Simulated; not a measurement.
# LiBeF3 (model cell, started as cubic perovskite with Be in the octahedra): a soft mode frozen in

Wanted: the energy along a soft mode of LiBeF3 (model cell, started as cubic perovskite with Be in the octahedra) and the structure at the end.

Method: DFT PBE, scalar-relativistic, plane waves, PAW; PAW set soft_1.

This is a report of a sequence of runs, with most program output left out.

The structure was built from a prototype and need not be the compound's stable phase.

### 1. Set-up

The structure is cubic, space group Pm-3m (No. 221). The conventional cell has a = 3.497 Å, b = 3.497 Å, c = 3.497 Å, α = 90.00°, β = 90.00°, γ = 90.00°. Nearest to Li lie 12 F at 2.47 Å. Nearest to Be lie 6 F at 1.75 Å. Nearest to F lie 2 Be at 1.75 Å. Farther neighbours and most contacts between anions are not listed.

### 2. Response at finite wavevector

The cell comes from relaxations at this level that are not shown. Stability and thermal properties need the whole zone. Linear response on a 4×4×4 q mesh gives force constants as far as a supercell of that size would, and the tensors from the zone-centre run are typed in so that the long-range dipole term is interpolated apart.

Input file input.yaml:

```yaml
crystal:
  lattice:
    - [3.497342264, 0.0, 0.0]
    - [0.0, 3.497342264, 0.0]
    - [0.0, 0.0, 3.497342264]
  atoms:
    - { symbol: Li, position: [0.0, 0.0, 0.0] }
    - { symbol: Be, position: [0.5, 0.5, 0.5] }
    - { symbol: F, position: [0.5, 0.5, 0.0] }
    - { symbol: F, position: [0.5, 0.0, 0.5] }
    - { symbol: F, position: [0.0, 0.5, 0.5] }
kpoints:
  mp_grid: { grid: [8, 8, 8] }
hamiltonian:
  xc: pbe
  pseudopotentials: { kind: paw, paw: { folder: soft_1 } }
scf:
  occupations: { method: fixed }
output:
  eigenvalues: true
phonons:
  method: dfpt
  qmesh: [4, 4, 4]
  temperatures: { t_max: 1000, t_step: 50 }
  qpath:
    path:
      - [[0.0, 0.0, 0.0], [0.0, 0.5, 0.0], [0.5, 0.5, 0.0], [0.0, 0.0, 0.0], [0.5, 0.5, 0.5], [0.0, 0.5, 0.0]]
      - [[0.5, 0.5, 0.5], [0.5, 0.5, 0.0]]
    npoints: 10
  non_analytic_term:
    high_frequency_dielectric_tensor: [[2.1716, 0.0, 0.0], [0.0, 2.1716, 0.0], [0.0, 0.0, 2.1716]]
    born_effective_charges:
      - { species: Li, tensor: [[1.1859, 0.0, 0.0], [0.0, 1.1859, 0.0], [0.0, 0.0, 1.1859]] }
      - { species: Be, tensor: [[2.1891, 0.0, 0.0], [0.0, 2.1891, 0.0], [0.0, 0.0, 2.1891]] }
      - { species: F, tensor: [[-0.8756, 0.0, 0.0], [0.0, -0.8756, 0.0], [0.0, 0.0, -1.6238]] }
      - { species: F, tensor: [[-0.8756, 0.0, 0.0], [0.0, -1.6238, 0.0], [0.0, 0.0, -0.8756]] }
      - { species: F, tensor: [[-1.6238, 0.0, 0.0], [0.0, -0.8756, 0.0], [0.0, 0.0, -0.8756]] }
    source: "zone-centre run at this cell"
```

Started as:

```sh
$ dft run input.yaml --threads 4 --pin off --max-ram 16384MiB --backend cpu --events-out ev --progress --plain --runs-dir out
```

It took 3.8 min on 4 threads of Arm Neoverse V1, shared host; peak memory 1.1 GiB; 15 min of CPU time.

Numbers from this step:

```yaml
gap_on_the_k_mesh: 7.529 eV
volume_per_atom: 8.555 Å³
sum_rule_residual_before_enforcement: 0.003750 eV/Å²
lowest_frequency_on_the_path: -208.5 cm⁻¹
point_group: m-3m
highest_frequency_on_the_path_or_at_a_solved_wavevector: 705.3 cm⁻¹
highest_optical_mode_at_the_zone_centre_no_lo_to_term: 485.9 cm⁻¹
lowest_optical_zone_centre_mode: -208.5 cm⁻¹
lowest_mode_on_the_q_mesh_acoustic_modes_at_gamma_apart: -208.5 cm⁻¹
```

Frequencies (cm⁻¹) solved at each irreducible wavevector; negative means imaginary. Frequencies by wavevector, by row:

```
q in reciprocal lattice units  star  mode 1  mode 2  mode 3  mode 4  mode 13  mode 14  mode 15
                        0 0 0     1  -208.5  -208.5  -208.5       0    485.9    485.9    485.9
                     0 0 0.25     6  -191.8  -191.8   104.1   104.1    471.1      496    686.9
                     0 0 -0.5     3  -168.7  -168.7   119.1   119.1    451.3    523.1    657.3
                  0 0.25 0.25    12  -189.7  -178.1   -13.4    26.2    507.8    509.7    685.3
                  0 0.25 -0.5    12  -165.2  -160.5  -102.6   -46.6    505.5    592.1      652
                  0 -0.5 -0.5     3  -170.4  -159.4  -159.4  -151.2    556.7    647.1    647.1
               0.25 0.25 0.25     8  -172.5  -172.5  -122.9   -37.5    487.2    528.7    677.1
               0.25 0.25 -0.5    12  -157.1  -147.9  -140.6   -70.5    521.6    611.5    632.9
               0.25 -0.5 -0.5     6    -171  -143.2  -143.2  -137.3    600.1    613.4    613.4
               -0.5 -0.5 -0.5     1  -171.6  -171.6  -171.6  -123.3    573.3    573.3    617.8
```

Interpolated from a 4×4×4 q mesh, with the LO-TO term (at Γ the limit along the path; where Γ stands inside the path, tables give the limit on arrival). The phonon branches at the labelled points (cm⁻¹):

```
    point  branch 1  branch 2  branch 3  branch 4  branch 12  branch 13  branch 14  branch 15
        Γ      -208      -208         0         0        486        486        486        705
  halfway      -192      -192       104       104        471        471        496        687
        X      -169      -169       119       119        451        451        523        657
  halfway      -165      -160      -103       -47        434        506        592        652
        M      -170      -159      -159      -151        409        557        647        647
  halfway      -190      -178       -13        26        455        508        510        685
        Γ      -208      -208         0         0        486        486        486        705
  halfway      -172      -172      -123       -38        487        487        529        677
        R      -172      -172      -172      -123        573        573        573        618
  halfway      -157      -148      -141       -70        454        522        612        633
        X      -169      -169       119       119        451        451        523        657
jump to R      -172      -172      -172      -123        573        573        573        618
  halfway      -171      -143      -143      -137        455        600        613        613
        M      -170      -159      -159      -151        409        557        647        647
```

Symmetry leaves 10 wavevectors to solve. The lowest mode among them, the acoustic zeros apart, lies at Γ and is imaginary, 208.5i cm⁻¹, so the energy falls along it.

### 3. The mode frozen in, largest atomic shift 0 Å

The mode followed lies at Γ with frequency 208.5i cm⁻¹ and is 3-fold degenerate, the softest among the wavevectors solved. At small amplitude the distorted cell has space group no. 160 by a symmetry search on the positions. The undistorted cell that holds it gives the zero of energy on the same k mesh.

input.yaml, the sections that differ from step 2:

```yaml
scf:
  occupations: { method: gaussian, width: 0.02 }
output:
  forces: true
  stress: true
  eigenvalues: true
# crystal, kpoints, hamiltonian: as in step 2
# phonons: removed
```

Wall time 0.62 s (4 threads); peak memory 0.3 GiB; 2 s of CPU time.

Numbers from this step:

- pressure: 0.002266 GPa
- energy from the undistorted cell: 0 meV/atom

At this level the gap is 7.53 eV on the k-mesh of the self-consistent run, which can miss the band edges.

### 4. The mode frozen in, largest atomic shift 0.6 Å

The atoms are moved along the unstable eigenvector, the largest shift by 0.6 Å, with the cell fixed.

input.yaml, the sections that differ from step 3:

```yaml
crystal:
  lattice:
    - [3.497342264, 0.0, 0.0]
    - [0.0, 3.497342264, 0.0]
    - [0.0, 0.0, 3.497342264]
  atoms:
    - { symbol: Li, position: [-0.0990495454, 0.0990495454, 0.0990495454] }
    - { symbol: Be, position: [0.4717881328, 0.5282118672, 0.5282118672] }
    - { symbol: F, position: [0.5172439476, 0.4827560524, -0.0150770261] }
    - { symbol: F, position: [0.5172439476, -0.0150770261, 0.4827560524] }
    - { symbol: F, position: [0.0150770261, 0.4827560524, 0.4827560524] }
# kpoints, hamiltonian, scf, output: as in step 3
```

It took 1.4 s on 4 threads; peak memory 0.35 GiB.

Numbers from this step:

| Item | Value |
| --- | --- |
| pressure | 5.599 GPa |
| gap on the k-mesh | 7.520 eV |
| energy from the undistorted cell | -25.64 meV/atom |

The energy, extrapolated to zero smearing, is -25.64 meV/atom against the undistorted cell.

The run ends at a pressure of 5.60 GPa, with forces up to 0.17 eV/Å.

### 5. Energy along the mode, all amplitudes (two of the runs are shown above)

An imaginary frequency means negative curvature, so the energy should fall and then rise again as anharmonic terms take over.

Numbers from this step:

```yaml
depth_at_the_lowest_point_sampled: 25.64 meV/atom
largest_atomic_shift_at_that_point: 0.6 Å
```

Table of energy from the parent by largest atomic shift:

```
largest atomic shift (Å)  energy from the parent (meV/atom)
                   0.000                                  0
                   0.040                             -0.236
                   0.080                             -0.939
                   0.140                              -2.82
                   0.220                              -6.68
                   0.320                              -13.0
                   0.450                              -21.3
                   0.600                              -25.6
```

Displacement at unit largest shift by atom:

```
atom   x (Å)   y (Å)   z (Å)   size
 Li1  -0.577   0.577   0.577  0.999
 Be2  -0.164   0.164   0.164  0.284
  F3   0.101  -0.101  -0.088  0.168
  F4   0.101  -0.088  -0.101  0.168
  F5   0.088  -0.101  -0.101  0.168
```

The lowest of the steps tried is the last one, at 0.6 Å, 25.6 meV/atom below the parent; the bottom of the well need not coincide with a step.

### 6. Relaxing from the distorted cell

Starting from the lowest point found, all atoms and the cell are let go, so that strain and other modes of the same symmetry can join in.

Changes to input.yaml since step 4:

```diff
@@ -17,3 +17,3 @@
 scf:
-  occupations: { method: gaussian, width: 0.02 }
+  occupations: { method: fixed }
 output:
@@ -22 +22,6 @@
   eigenvalues: true
+relax:
+  adjacent_minimum: "off"
+  f_tol: 0.002
+  max_steps: 120
+  cell: { stress_tol: 0.03 }
```

The job ended after 3.6 min (4 threads; peak memory 0.5 GiB).

Step by step (22 of 78):

```
step  energy less that of the first step (eV)  largest force component (eV/Å)  pressure (GPa)  volume (Å³)
   1                                   0.0000                          0.0974            5.60        42.78
   5                                  -0.2144                          0.2131            1.64        50.42
   8                                  -0.2724                          0.0561           -0.22        53.47
  12                                  -0.5260                          0.0558            2.56        58.61
  16                                  -0.5596                          0.0037           -0.01        64.03
  19                                  -0.6752                          0.0374            0.90        67.94
  23                                  -0.6799                          0.0019            0.01        72.26
  27                                  -0.7318                          0.0092            0.52        73.79
  30                                  -0.7325                          0.0080           -0.08        79.06
  34                                  -0.7329                          0.0001            0.00        78.99
  38                                  -0.7598                          0.0106           -0.03        84.52
  41                                  -0.7616                          0.0001            0.00        83.97
  45                                  -0.7760                          0.0094            0.01        87.76
  49                                  -0.7829                          0.0871            0.18        90.80
  52                                  -0.7833                          0.0001            0.00        90.91
  56                                  -0.7886                          0.0039            0.02        92.71
  60                                  -0.7881                          0.0139           -0.02        95.88
  63                                  -0.7902                          0.0008            0.00        95.05
  67                                  -0.7917                          0.0000            0.00        96.64
  71                                  -0.7927                          0.0003            0.00        97.87
  74                                  -0.7936                          0.0011            0.00        98.77
 78*                                  -0.7949                          0.0020            0.01        99.48
```

Relaxation steps marked * repeat the geometry before them on a plane-wave basis chosen anew for their cell, so energy and pressure can jump there. Other such steps can lie between the rows shown. Relaxation steps 24, 32, 49, 55, 60, 62 were tried and not accepted.

The run keeps the 6 symmetry operations that it works with, so distortions that break them were not tested.

```
     cell as run  before   after    change
           a (Å)   3.497   4.851   +38.7 %
           b (Å)   3.497   4.851   +38.7 %
           c (Å)   3.497   4.851   +38.7 %
           α (°)   90.00   71.38   -20.7 %
           β (°)   90.00  108.62   +20.7 %
           γ (°)   90.00  108.62   +20.7 %
volume (Å³/atom)    8.56   19.90  +132.5 %
```

The atoms that moved most (Å, as changes of fractional coordinates times the final cell):

```
atom      dx      dy      dz  length
 Li1  -0.865   0.865   0.865   1.499
  F3   0.341  -0.341  -0.542   0.726
  F4   0.341  -0.542  -0.341   0.726
  F5   0.542  -0.341  -0.341   0.726
 Be2  -0.359   0.359   0.359   0.621
```

Final coordinates:

```xyz
5
Lattice="4.7382 -0.7356 -0.7356 -0.7356 4.7382 0.7356 -0.7356 0.7356 4.7382" Properties=species:S:1:pos:R:3 pbc="T T T"
Li   -1.4803    1.4803    1.4803
Be    1.0995    2.9031    2.9031
F     2.4478    1.5547   -0.6387
F     2.4478   -0.6387    1.5547
F    -0.0969    2.2903    2.2903
```

Numbers from this step:

| Item | Value |
| --- | --- |
| pressure | 0.01106 GPa |
| gap on the k-mesh | 6.531 eV |
| volume per atom | 19.90 Å³ |

The distorted start has space group R3m; the relaxation ends in R3m.

### 7. The new phase in its own primitive cell

The relaxed structure is symmetrised, reduced to its primitive cell and relaxed tightly, as its phonons need.

input.yaml, the sections that differ from step 6:

```yaml
crystal:
  lattice:
    - [2.8302233335, 1.6340302034, 3.5850065753]
    - [-2.8302233335, 1.6340302034, 3.5850065753]
    - [0.0, -3.2680604069, 3.5850065753]
  atoms:
    - { symbol: Li, position: [0.7615997166, 0.7615997166, 0.7615997166] }
    - { symbol: Be, position: [0.4140022227, 0.4140022227, 0.4140022227] }
    - { symbol: F, position: [0.5662313981, 0.1142387732, 0.5662313981] }
    - { symbol: F, position: [0.1142387732, 0.5662313981, 0.5662313981] }
    - { symbol: F, position: [0.5662313981, 0.5662313981, 0.1142387732] }
kpoints:
  mp_grid: { grid: [6, 6, 6] }
relax:
  adjacent_minimum: "off"
  f_tol: 0.001
  max_steps: 60
  cell: { stress_tol: 0.01 }
# hamiltonian, scf, output: as in step 6
```

It took 38 s on 4 threads; peak memory 0.44 GiB; 2.4 min of CPU time.

Step by step:

```
step  energy less that of the first step (eV)  largest force component (eV/Å)  pressure (GPa)  volume (Å³)
   1                                   0.0000                          0.0024            0.01        99.48
   2                                   0.0001                          0.0061            0.01        99.53
   3                                   0.0001                          0.0023            0.01        99.55
   4                                   0.0002                          0.0008            0.00        99.62
   5                                   0.0002                          0.0009            0.00        99.69
  6*                                   0.0000                          0.0009            0.00        99.69
   7                                   0.0003                          0.0017            0.00        99.99
   8                                   0.0004                          0.0014            0.00       100.09
   9                                   0.0004                          0.0005            0.00       100.08
  10                                   0.0004                          0.0031            0.00       100.10
  11                                   0.0004                          0.0005            0.00       100.09
 12*                                  -0.0001                          0.0005            0.01       100.09
  13                                   0.0001                          0.0072            0.00       100.22
  14                                   0.0003                          0.0011            0.00       100.37
  15                                   0.0002                          0.0001            0.00       100.35
 16*                                  -0.0001                          0.0001            0.01       100.35
  17                                   0.0001                          0.0007            0.00       100.54
 18*                                  -0.0001                          0.0007            0.00       100.54
  19                                   0.0002                          0.0069            0.01       100.72
  20                                   0.0003                          0.0042            0.00       100.87
  21                                   0.0003                          0.0000            0.00       100.81
 22*                                  -0.0001                          0.0001            0.00       100.81
```

Relaxation steps marked * repeat the geometry before them on a plane-wave basis chosen anew for their cell, so energy and pressure can jump there. Relaxation step 10 was tried and not accepted.

The run keeps the 6 symmetry operations that it works with, so distortions that break them were not tested.

```
conventional cell, symmetrised  before   after  change
                         a (Å)   5.660   5.661  +0.0 %
                         b (Å)   5.660   5.661  +0.0 %
                         c (Å)  10.755  10.895  +1.3 %
              volume (Å³/atom)   19.90   20.16  +1.3 %
```

Final coordinates:

```cif
data_structure
_symmetry_space_group_name_H-M 'P 1'
_symmetry_Int_Tables_number 1
_cell_length_a 4.8860
_cell_length_b 4.8860
_cell_length_c 4.8860
_cell_angle_alpha 70.810
_cell_angle_beta 70.810
_cell_angle_gamma 70.810
_cell_volume 100.81
loop_
_atom_site_label
_atom_site_type_symbol
_atom_site_fract_x
_atom_site_fract_y
_atom_site_fract_z
_atom_site_occupancy
Li1 Li 0.76076 0.76076 0.76076 1
Be2 Be 0.41428 0.41428 0.41428 1
F3 F 0.56640 0.11447 0.56640 1
F4 F 0.11447 0.56640 0.56640 1
F5 F 0.56640 0.56640 0.11447 1
```

This step gave:

- pressure: 0.003935 GPa
- gap on the k-mesh: 6.525 eV
- volume per atom: 20.16 Å³
- direct gap on mesh: 6.543 eV

The largest force component left is 0.051 meV/Å and the pressure is 0.004 GPa, within the tolerances set. The cell now holds 20.16 Å³/atom.

(Continued in part 2 of 2.)

[Logs are printed without paths, hosts, clocks, repeated set-up lines and the standing remarks that a program may print on its own settings, such as how far it seeks lower states.]

[Hosts, paths, dates, database ids (printed as entryN), source tags and the programs' standing remarks are cut or masked in the printed files.]
